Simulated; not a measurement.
## Simulated STM of Cu(111)-(2x2)-Li, hcp site

Wanted: filled- and empty-state images of Cu(111)-(2x2)-Li, hcp site.

Main program and level: unnamed code; plane-wave DFT, LDA, built-in PAW, in the first sound run; inputs show where later runs differ.

## (1) Set-up

The cell holds 17 atoms: 16 Cu and 1 Li. Cell: a = 5.105 Å, b = 5.105 Å, c = 25.457 Å, α = 90.0°, β = 90.0°, γ = 60.0°. Vacuum lies along c.

## (2) Relaxation

The structure is relaxed first, because levels and dipoles at a surface follow the positions of the outer atoms.

The input, input.yaml:

```yaml
crystal:
  lattice:
    - [5.1053109602, 0.0, 0.0]
    - [2.5526554801, 4.4213289857, 0.0]
    - [0.0, 0.0, 25.4568774859]
  atoms:
    - { symbol: Cu, position: [0.0, 0.0, 0.3338979812] }
    - { symbol: Cu, position: [0.0, 0.5, 0.3338979812] }
    - { symbol: Cu, position: [0.5, 0.0, 0.3338979812] }
    - { symbol: Cu, position: [0.5, 0.5, 0.3338979812] }
    - { symbol: Cu, position: [0.16666667, 0.16666667, 0.4157711203] }
    - { symbol: Cu, position: [0.16666667, 0.66666667, 0.4157711203] }
    - { symbol: Cu, position: [0.66666667, 0.16666667, 0.4157711203] }
    - { symbol: Cu, position: [0.66666667, 0.66666667, 0.4157711203] }
    - { symbol: Cu, position: [0.33333333, 0.33333333, 0.4976442594] }
    - { symbol: Cu, position: [0.33333333, 0.83333333, 0.4976442594] }
    - { symbol: Cu, position: [0.83333333, 0.33333333, 0.4976442594] }
    - { symbol: Cu, position: [0.83333333, 0.83333333, 0.4976442594] }
    - { symbol: Cu, position: [0.0, 0.0, 0.5795173985] }
    - { symbol: Cu, position: [0.0, 0.5, 0.5795173985] }
    - { symbol: Cu, position: [0.5, 0.0, 0.5795173985] }
    - { symbol: Cu, position: [0.5, 0.5, 0.5795173985] }
    - { symbol: Li, position: [0.3333333333, 0.3333333333, 0.6661020188] }
kpoints:
  mp_grid: { grid: [6, 6, 1] }
hamiltonian:
  xc: lda
scf:
  occupations: { method: fermi_dirac, width: 0.1 }
  convergence: { dr2_threshold: 1.0e-08 }
efield:
  axis: 3
  dipole_correction: true
  ramp_position: 0.97
  ramp_width: 0.06
relax:
  f_tol: 0.015
  max_steps: 90
  constraints: [{ sites: [0, 1, 2, 3, 4, 5, 6, 7] }]
output:
  write_potential: true
  write_density: true
  volumetric_format: npy
```

The run is started by

```bash
> dft run input.yaml --threads 4 --pin off --max-ram 12288MiB --backend cpu --events-out ev --progress --plain --runs-dir out
```

Numbers of over 12 decimals in the logs are rounded to 6 here.

Log:

```text
Engine: dft, x86_64-unknown-linux-gnu
Pseudopotentials: kind: paw
Pseudopotential: Cu, paw, valence charge 19, recommended cutoff 420 eV (normal), Cu.paw
Pseudopotential: Li, paw, valence charge 3, recommended cutoff 420 eV (normal), Li.paw
Functional definition: SPW92
  exchange = slater_x
  correlation = pw_c
Crystal: 17 atoms, lattice volume = 574.619 Å³
Basis set: ecut = 420 eV, 11287 PW (Γ)
Bands: 185, of which v1, the nominal top of the filled ones, is band 154 counted from 1 (153 counted from 0)
Symmetry: 6 space group operations
Space group: P3m1 (ITA 156), of the structure as read, at distance tolerance 8.3e-5 Å
k-points: 7 of 36 (time reversal used)
Non-local potential: Cu, projectors of the file, l = 0: 3, l = 1: 2, l = 2: 3, l = 3: 1
Non-local potential: Li, projectors of the file, l = 0: 3, l = 1: 2, l = 2: 1
PAW form: soft (Blöchl's): semilocal exchange-correlation on the pseudo side does not see the compensation charge
PAW frozen core: Cu, regenerated for the run's functional, and the local potential with it (the file was generated under x = pbe(κ = 0.804, μ = 0.219515), c = pbe(β = 0.066725))
PAW one-centre angular grid: Cu, 590 points (default); XC on 64 Gauss nodes
PAW one-centre angular grid: Li, 110 points (default); XC on 64 Gauss nodes
Initial density: superposition of atomic densities (neutral atoms: chi_scale 0, normalization atom), corrected by the library's trained network
Initial wavefunctions: pseudopotential atomic-orbital guess
Functional: x = slater, c = lda
SCF iter   1: F=—  HF=-105088.386751 eV  |F-HF|=—  |Δ(HF+E_count)|=         —  Δρ=1.57e-2  dr2=3.16e0  ethr=1.77e-3  p=0.457 e·Å  D=1.44e-1 V/Å  ΔV_dip=-3.66 eV  dr2_dipole=1.42e0  V_vac-E_F(+/−)=1.51/5.17 eV  ⟨swp⟩=6.9  Hψ=5129  notcnv=0  defer=89
efield: sawtooth ramp at fractional position 0.9700 (set: `efield.ramp_position`, or a place that a band, a saddle search or an elastic batch's reference lends), width 0.0600; the density the first Hamiltonian is built on has a dipole p = 0.457 e·Å; the dipole correction subtracts the counter field D = 1.44e-1 V/Å, which shifts the + side's vacuum level by -3.66 eV against the − side's; the planar-averaged density in the ramp window peaks in size at 5.5e-5 e/Å³
preconditioner: auto → LDOS  [metal: Δε(μ)=0.166 eV  Ē_g=7.279 eV  σ=0.100 eV  W_gap=0.36  n_scr=120 (ndim 8)  ℏωp=20.6 eV  f_vac=0.614  D(μ)=6.98/eV (n_scr^D=30)  β→1.0]
SCF iter   2: F=—  HF=-105089.328490 eV  |F-HF|=—  |Δ(HF+E_count)|=   9.42e-1  Δρ=3.72e-2  dr2=4.26e0  ethr=1.03e-3  p=0.430 e·Å  D=1.35e-1 V/Å  ΔV_dip=-3.45 eV  dr2_dipole=1.74e-3  V_vac-E_F(+/−)=1.83/5.28 eV  ⟨swp⟩=3.6  Hψ=2774  notcnv=0  defer=115
SCF iter   3: F=—  HF=-105088.584522 eV  |F-HF|=—  |Δ(HF+E_count)|=   7.44e-1  Δρ=2.21e-2  dr2=1.51e0  ethr=1.03e-3  p=0.423 e·Å  D=1.33e-1 V/Å  ΔV_dip=-3.39 eV  dr2_dipole=1.18e-2  V_vac-E_F(+/−)=1.84/5.23 eV  ⟨swp⟩=2.0  Hψ=1570  notcnv=0  defer=118
SCF iter   4: F=—  HF=-105088.191518 eV  |F-HF|=—  |Δ(HF+E_count)|=   3.93e-1  Δρ=3.56e-3  dr2=9.76e-2  ethr=4.93e-4  p=0.395 e·Å  D=1.24e-1 V/Å  ΔV_dip=-3.16 eV  dr2_dipole=2.17e-2  V_vac-E_F(+/−)=1.94/5.10 eV  ⟨swp⟩=2.0  Hψ=1870  notcnv=0  defer=118
SCF iter   5: F=—  HF=-105088.181665 eV  |F-HF|=—  |Δ(HF+E_count)|=   9.85e-3  Δρ=1.43e-3  dr2=1.75e-2  ethr=3.18e-5  p=0.394 e·Å  D=1.24e-1 V/Å  ΔV_dip=-3.16 eV  dr2_dipole=1.58e-3  V_vac-E_F(+/−)=1.97/5.13 eV  ⟨swp⟩=2.0  Hψ=2113  notcnv=0  defer=118
SCF iter   6: F=—  HF=-105088.179819 eV  |F-HF|=—  |Δ(HF+E_count)|=   1.85e-3  Δρ=2.03e-4  dr2=2.06e-3  ethr=5.70e-6  p=0.390 e·Å  D=1.23e-1 V/Å  ΔV_dip=-3.13 eV  dr2_dipole=1.95e-4  V_vac-E_F(+/−)=2.01/5.13 eV  ⟨swp⟩=2.0  Hψ=1513  notcnv=0  defer=118
SCF iter   7: F=—  HF=-105088.179770 eV  |F-HF|=—  |Δ(HF+E_count)|=   4.84e-5  Δρ=2.07e-4  dr2=2.31e-4  ethr=6.72e-7  p=0.387 e·Å  D=1.22e-1 V/Å  ΔV_dip=-3.10 eV  dr2_dipole=6.10e-6  V_vac-E_F(+/−)=2.05/5.15 eV  ⟨swp⟩=1.9  Hψ=1575  notcnv=0  defer=118
SCF iter   8: F=—  HF=-105088.179770 eV  |F-HF|=—  |Δ(HF+E_count)|=   1.47e-7  Δρ=8.05e-5  dr2=2.70e-5  ethr=7.52e-8  p=0.386 e·Å  D=1.22e-1 V/Å  ΔV_dip=-3.09 eV  dr2_dipole=1.09e-6  V_vac-E_F(+/−)=2.06/5.15 eV  ⟨swp⟩=2.0  Hψ=1817  notcnv=0  defer=118
SCF iter   9: F=—  HF=-105088.179784 eV  |F-HF|=—  |Δ(HF+E_count)|=   1.42e-5  Δρ=4.75e-5  dr2=1.14e-5  ethr=8.80e-9  p=0.386 e·Å  D=1.22e-1 V/Å  ΔV_dip=-3.09 eV  dr2_dipole=2.72e-7  V_vac-E_F(+/−)=2.06/5.15 eV  ⟨swp⟩=2.4  Hψ=1958  notcnv=0  defer=118
SCF iter  10: F=—  HF=-105088.179634 eV  |F-HF|=—  |Δ(HF+E_count)|=   1.50e-4  Δρ=8.57e-6  dr2=7.00e-7  ethr=3.73e-9  p=0.386 e·Å  D=1.22e-1 V/Å  ΔV_dip=-3.09 eV  dr2_dipole=3.15e-8  V_vac-E_F(+/−)=2.06/5.15 eV  ⟨swp⟩=2.0  Hψ=1853  notcnv=0  defer=118
SCF iter  11: F=—  HF=-105088.179636 eV  |F-HF|=—  |Δ(HF+E_count)|=   1.16e-6  Δρ=6.24e-6  dr2=1.99e-7  ethr=2.28e-10  p=0.386 e·Å  D=1.22e-1 V/Å  ΔV_dip=-3.09 eV  dr2_dipole=6.81e-9  V_vac-E_F(+/−)=2.06/5.15 eV  ⟨swp⟩=2.4  Hψ=1887  notcnv=0  defer=118
SCF iter  12: F=—  HF=-105088.179636 eV  |F-HF|=—  |Δ(HF+E_count)|=   3.97e-8  Δρ=2.50e-6  dr2=4.37e-8  ethr=6.48e-11  p=0.386 e·Å  D=1.22e-1 V/Å  ΔV_dip=-3.09 eV  dr2_dipole=3.63e-9  V_vac-E_F(+/−)=2.06/5.15 eV  ⟨swp⟩=2.0  Hψ=1943  notcnv=0  defer=118
SCF iter  13: F=—  HF=-105088.179636 eV  |F-HF|=—  |Δ(HF+E_count)|=   4.58e-8  Δρ=1.44e-6  dr2=1.42e-8  ethr=3.26e-12  p=0.386 e·Å  D=1.22e-1 V/Å  ΔV_dip=-3.09 eV  dr2_dipole=1.98e-9  V_vac-E_F(+/−)=2.06/5.15 eV  ⟨swp⟩=9.1  Hψ=8493  notcnv=0
SCF iter  14: F=-105088.179636 eV  HF=-105088.179636 eV  |F-HF|=2.49e-9  |Δ(HF+E_count)|=  4.07e-10  Δρ=1.10e-6  dr2=6.73e-9  ethr=3.26e-12  p=0.386 e·Å  D=1.22e-1 V/Å  ΔV_dip=-3.09 eV  dr2_dipole=5.95e-10  V_vac-E_F(+/−)=2.06/5.15 eV  ⟨swp⟩=8.3  Hψ=7770  notcnv=0
SCF 1 converged in 14 iterations: F = -105088.179636 eV  dr2 = 6.73e-9
  greatest PAW one-centre occupation: 1.000 electrons in one spin orbital (limit 2), on the Cu atom at site 3 (counted from 0), in its partial waves of l = 0
relax step   1: F+E_penalty+E_count = -105088.17963562 eV  Δ(F+E_penalty+E_count) = +0.000e0 eV  max|allowed force component| = 6.220e-1 eV/Å  Δτ_max = 0.0000 Å  (14 SCF iters, accepted)
Initial density: handed on by an earlier stage of this run
Initial wavefunctions: those handed on with the density
iter 1 solved again at ethr=2.87e-5 eV; its pass at ethr=3.10e-3 eV (dr2=8.81e-2 eV) is discarded
[...]
preconditioner: auto → LDOS  [metal: Δε(μ)=0.136 eV  Ē_g=7.765 eV  σ=0.100 eV  W_gap=0.31  n_scr=120 (ndim 8)  ℏωp=20.6 eV  f_vac=0.624  D(μ)=5.18/eV (n_scr^D=10)  β→1.0]
SCF iter   2: F=—  HF=-105088.511260 eV  |F-HF|=—  |Δ(HF+E_count)|=   2.73e-4  Δρ=2.07e-4  dr2=3.04e-4  ethr=1.98e-7  p=0.357 e·Å  D=1.12e-1 V/Å  ΔV_dip=-2.86 eV  dr2_dipole=3.97e-5  V_vac-E_F(+/−)=2.24/5.10 eV  ⟨swp⟩=2.3  Hψ=2460  notcnv=0  defer=116
SCF iter   3: F=—  HF=-105088.511266 eV  |F-HF|=—  |Δ(HF+E_count)|=   5.30e-6  Δρ=3.09e-4  dr2=3.69e-4  ethr=9.89e-8  p=0.357 e·Å  D=1.12e-1 V/Å  ΔV_dip=-2.86 eV  dr2_dipole=1.57e-5  V_vac-E_F(+/−)=2.24/5.10 eV  ⟨swp⟩=2.1  Hψ=2207  notcnv=0  defer=116
SCF iter   4: F=—  HF=-105088.511208 eV  |F-HF|=—  |Δ(HF+E_count)|=   5.77e-5  Δρ=6.75e-5  dr2=1.86e-5  ethr=9.89e-8  p=0.357 e·Å  D=1.12e-1 V/Å  ΔV_dip=-2.86 eV  dr2_dipole=2.29e-7  V_vac-E_F(+/−)=2.24/5.10 eV  ⟨swp⟩=2.0  Hψ=1755  notcnv=0  defer=116
SCF iter   5: F=—  HF=-105088.510986 eV  |F-HF|=—  |Δ(HF+E_count)|=   2.22e-4  Δρ=4.33e-5  dr2=6.82e-6  ethr=6.07e-9  p=0.357 e·Å  D=1.12e-1 V/Å  ΔV_dip=-2.86 eV  dr2_dipole=2.05e-7  V_vac-E_F(+/−)=2.24/5.10 eV  ⟨swp⟩=2.0  Hψ=1935  notcnv=0  defer=116
SCF iter   6: F=—  HF=-105088.510985 eV  |F-HF|=—  |Δ(HF+E_count)|=   1.14e-6  Δρ=1.06e-5  dr2=5.20e-7  ethr=2.22e-9  p=0.357 e·Å  D=1.12e-1 V/Å  ΔV_dip=-2.86 eV  dr2_dipole=1.93e-8  V_vac-E_F(+/−)=2.24/5.10 eV  ⟨swp⟩=2.0  Hψ=1740  notcnv=0  defer=116
SCF iter   7: F=—  HF=-105088.510985 eV  |F-HF|=—  |Δ(HF+E_count)|=   8.85e-8  Δρ=3.05e-6  dr2=5.25e-8  ethr=1.69e-10  p=0.357 e·Å  D=1.12e-1 V/Å  ΔV_dip=-2.86 eV  dr2_dipole=2.20e-10  V_vac-E_F(+/−)=2.24/5.10 eV  ⟨swp⟩=2.1  Hψ=2090  notcnv=0  defer=116
SCF iter   8: F=—  HF=-105088.510985 eV  |F-HF|=—  |Δ(HF+E_count)|=   2.43e-8  Δρ=2.79e-6  dr2=3.24e-8  ethr=1.71e-11  p=0.357 e·Å  D=1.12e-1 V/Å  ΔV_dip=-2.86 eV  dr2_dipole=2.25e-9  V_vac-E_F(+/−)=2.24/5.10 eV  ⟨swp⟩=3.3  Hψ=2511  notcnv=0  defer=116
SCF iter   9: F=-105088.510985 eV  HF=-105088.510985 eV  |F-HF|=4.51e-10  |Δ(HF+E_count)|=   3.51e-9  Δρ=3.40e-7  dr2=2.27e-9  ethr=3.26e-12  p=0.357 e·Å  D=1.12e-1 V/Å  ΔV_dip=-2.86 eV  dr2_dipole=9.61e-10  V_vac-E_F(+/−)=2.24/5.10 eV  ⟨swp⟩=7.3  Hψ=8557  notcnv=0
SCF 5 converged in 9 iterations: F = -105088.510985 eV  dr2 = 2.27e-9
  greatest PAW one-centre occupation: 1.000 electrons in one spin orbital (limit 2), on the Cu atom at site 1 (counted from 0), in its partial waves of l = 0
relax step   5: F+E_penalty+E_count = -105088.51098527 eV  Δ(F+E_penalty+E_count) = -1.685e-4 eV  max|allowed force component| = 1.438e-3 eV/Å  Δτ_max = 0.0059 Å  (9 SCF iters, accepted)
NSCF: frozen V_eff on 7 k-points
the band table was solved once a step of the walk had ended and its energy, with any forces and stress, was formed, with the checks that follow a solve (5660 applications of the Hamiltonian). They found nothing against the state; the energy, forces and stress were not computed again (output.eigenvalues in the input reference)
WARN: The output density's exchange-correlation potential varies sharply where the density is thin. Do not read a vacuum level from v_tot or v_xc, or from such a field of the output density. On a cell that repeats whose density bears no net charge and no dipole along the vacuum's axis use v_es (v_loc + v_h of the components); under efield.dipole_correction with no amplitude use v_es + v_field, which holds any externa [...]
SCF converged after 9 iterations
Free energy (F): -105088.510985 eV
Harris-Foulkes:  -105088.510985 eV  (|F-HF|=4.51e-10)
Internal energy: -105088.330654 eV  (E = F + TS)
E sigma→0 (E₀):  -105088.420820 eV
Entropy (-TS):   -0.180331 eV (-10.608 meV/atom)
Fermi energy:    3.176068 eV
Dipole field:    D = 0.112518 V/Å  (p = 0.357306 e·Å, saw-weighted, corrected)
Work function:   Φ+ = 2.2348 eV   Φ− = 5.0991 eV
Levels:          The Fermi level and band energies are counted from a zero that moves with the ramp; work functions are not
--- Per-component energies (eV) ---
  E_band       = -9915.826721
  E_kinetic    = 4830.261695
  E_local      = -821625.764166  (includes V_loc(G=0)·N_el)
  E_nonlocal   = 6280.723992
  E_hartree    = 404836.360740
  E_xc         = -1431.206477
  E_vxc        = -1856.193873  (∫ρ·V_xc dr)
  E_paw        = -25517.330013  (= ΣΔE_a)
  E_vpaw       = -7256.927905  (= ΣTr[D̂ρ^β])
  E_aug_tail   = 0.003303  (compensation charges beyond the density's cutoff)
  E_efield     = 0.020102  (sawtooth field / dipole correction)
  E_vefield    = 39.387051  (∫n·V_field dr)
  E_ewald      = 327531.405608
  E_core_change = 7.194561  (= ΣΔE_core)
  E_smearing   = -0.180331  (= −TS)
  E_closure    = 0.000000  (closes the sum)
  Σ components = -105088.510985   (vs F -105088.510985, Δ=0.00e0)
--- Forces (eV/Å), atoms counted from 1 ---
  atom   1  Cu    -0.00000000    -0.00000000     0.47954901
  atom   2  Cu    -0.00166803     0.00096304     0.47659945
  atom   3  Cu    -0.00000000    -0.00192608     0.47659945
  atom   4  Cu     0.00166803     0.00096304     0.47659945
  atom   5  Cu     0.00136688     0.00078917    -0.49050626
  atom   6  Cu    -0.00000000    -0.00157834    -0.49050626
  atom   7  Cu    -0.00136688     0.00078917    -0.49050626
  atom   8  Cu    -0.00000000    -0.00000000    -0.43516942
  atom   9  Cu     0.00000000     0.00000000    -0.00124269
  atom  10  Cu    -0.00068356     0.00039465    -0.00066841
  atom  11  Cu    -0.00000000    -0.00078931    -0.00066841
  atom  12  Cu     0.00068356     0.00039465    -0.00066841
  atom  13  Cu     0.00000000     0.00000000     0.00143764
  atom  14  Cu     0.00066208    -0.00038225    -0.00012804
  atom  15  Cu    -0.00000000     0.00076450    -0.00012804
  atom  16  Cu    -0.00066208    -0.00038225    -0.00012804
  atom  17  Li     0.00000000    -0.00000000    -0.00047975
  max |Σ_I F_I| component: 1.50e-5 eV/Å
--- Band table (eV; the first three rows and the last of 7) ---
  k-point 0: bands = [... 150 lower, 2.6881, 2.7397, 2.7397, 3.7065, 3.7804, 3.7804, 4.1592, 4.3012, ... 27 higher]
  k-point 1: bands = [... 150 lower, 2.3934, 2.7922, 2.8132, 3.1642, 3.4900, 3.5117, 3.6930, 4.3720, ... 27 higher]
  k-point 2: bands = [... 150 lower, 2.5757, 2.7209, 2.8582, 2.8626, 3.4510, 3.4639, 4.1388, 4.7183, ... 27 higher]
  k-point 6: bands = [... 150 lower, 1.4493, 2.3027, 2.3174, 2.3502, 4.1499, 4.2171, 4.2452, 5.6165, ... 27 higher]
--- Relaxed structure (5 steps of the walk, 5 accepted, 0 SCFs on fresh bases) ---
  F+E_penalty+E_count = -105088.51098527 eV   max|allowed force component| = 1.438e-3 eV/Å
  atoms:
    - { symbol: Cu, position: [1.5238355240040244e-17, 1.5238355240040244e-17, 0.333898] }
    - { symbol: Cu, position: [0.0, 0.500000, 0.333898] }
    - { symbol: Cu, position: [0.500000, 1.5238355240040244e-17, 0.333898] }
    - { symbol: Cu, position: [0.5, 0.500000, 0.333898] }
    - { symbol: Cu, position: [0.166667, 0.166667, 0.415771] }
    - { symbol: Cu, position: [0.166667, 0.666667, 0.415771] }
    - { symbol: Cu, position: [0.666667, 0.166667, 0.415771] }
    - { symbol: Cu, position: [0.666667, 0.666667, 0.415771] }
    - { symbol: Cu, position: [0.333333, 0.333333, 0.492881] }
    - { symbol: Cu, position: [0.331197, 0.834402, 0.493123] }
    - { symbol: Cu, position: [0.834402, 0.331197, 0.493123] }
    - { symbol: Cu, position: [0.834402, 0.834402, 0.493123] }
    - { symbol: Cu, position: [1.5238355240040244e-17, 1.5238355240040244e-17, 0.572969] }
    - { symbol: Cu, position: [-0.00322597, 0.501613, 0.569945] }
    - { symbol: Cu, position: [0.501613, -0.00322597, 0.569945] }
    - { symbol: Cu, position: [0.501613, 0.501613, 0.569945] }
    - { symbol: Li, position: [0.333333, 0.333333, 0.647482] }
```

Elapsed: 62 s, on 4 threads of Intel Xeon 6975P-C (Granite Rapids), shared host; peak memory 2.4 GiB.

The steps of the relaxation:

| step | energy less that of the first step (eV) | largest force component (eV/Å) |
| --- | --- | --- |
| 1 | 0.0000 | 0.6220 |
| 2 | -0.1697 | 0.3320 |
| 3 | -0.3172 | 0.1304 |
| 4 | -0.3312 | 0.0179 |
| 5 | -0.3313 | 0.0014 |

Forces are held to the 6 operations that the run works with; a distortion that breaks them can't arise in this run.

The atoms that moved most (Å):

| atom | dx | dy | dz | length |
| --- | --- | --- | --- | --- |
| Li17 | 0.000 | 0.000 | -0.474 | 0.474 |
| Cu14 | -0.012 | 0.007 | -0.244 | 0.244 |
| Cu15 | 0.000 | -0.014 | -0.244 | 0.244 |
| Cu16 | 0.012 | 0.007 | -0.244 | 0.244 |
| Cu13 | 0.000 | 0.000 | -0.167 | 0.167 |
| Cu9 | 0.000 | 0.000 | -0.121 | 0.121 |
| Cu12 | 0.008 | 0.005 | -0.115 | 0.115 |
| Cu10 | -0.008 | 0.005 | -0.115 | 0.115 |

Numbers from this step:

- energy at zero smearing: -105088.4208 eV
- work function, upper face: 2.235 eV
- work function, lower face: 5.099 eV
- dipole along the normal: 0.3573 e·Å
- step between the vacuum levels: -2.864 eV

The relaxation took 5 steps and lowered the energy by 0.33 eV; the largest force on the free atoms ends at 0.0014 eV/Å.

The work function of the upper face is 2.23 eV.

(Continued in part 2 of 3.)

[Logs are printed without paths, hosts, clocks, repeated set-up lines and the standing remarks that a program may print on its own settings, such as how far it seeks lower states.]

[Hosts, paths, dates, database ids (printed as entryN), source tags and the programs' standing remarks are cut or masked in the printed files.]
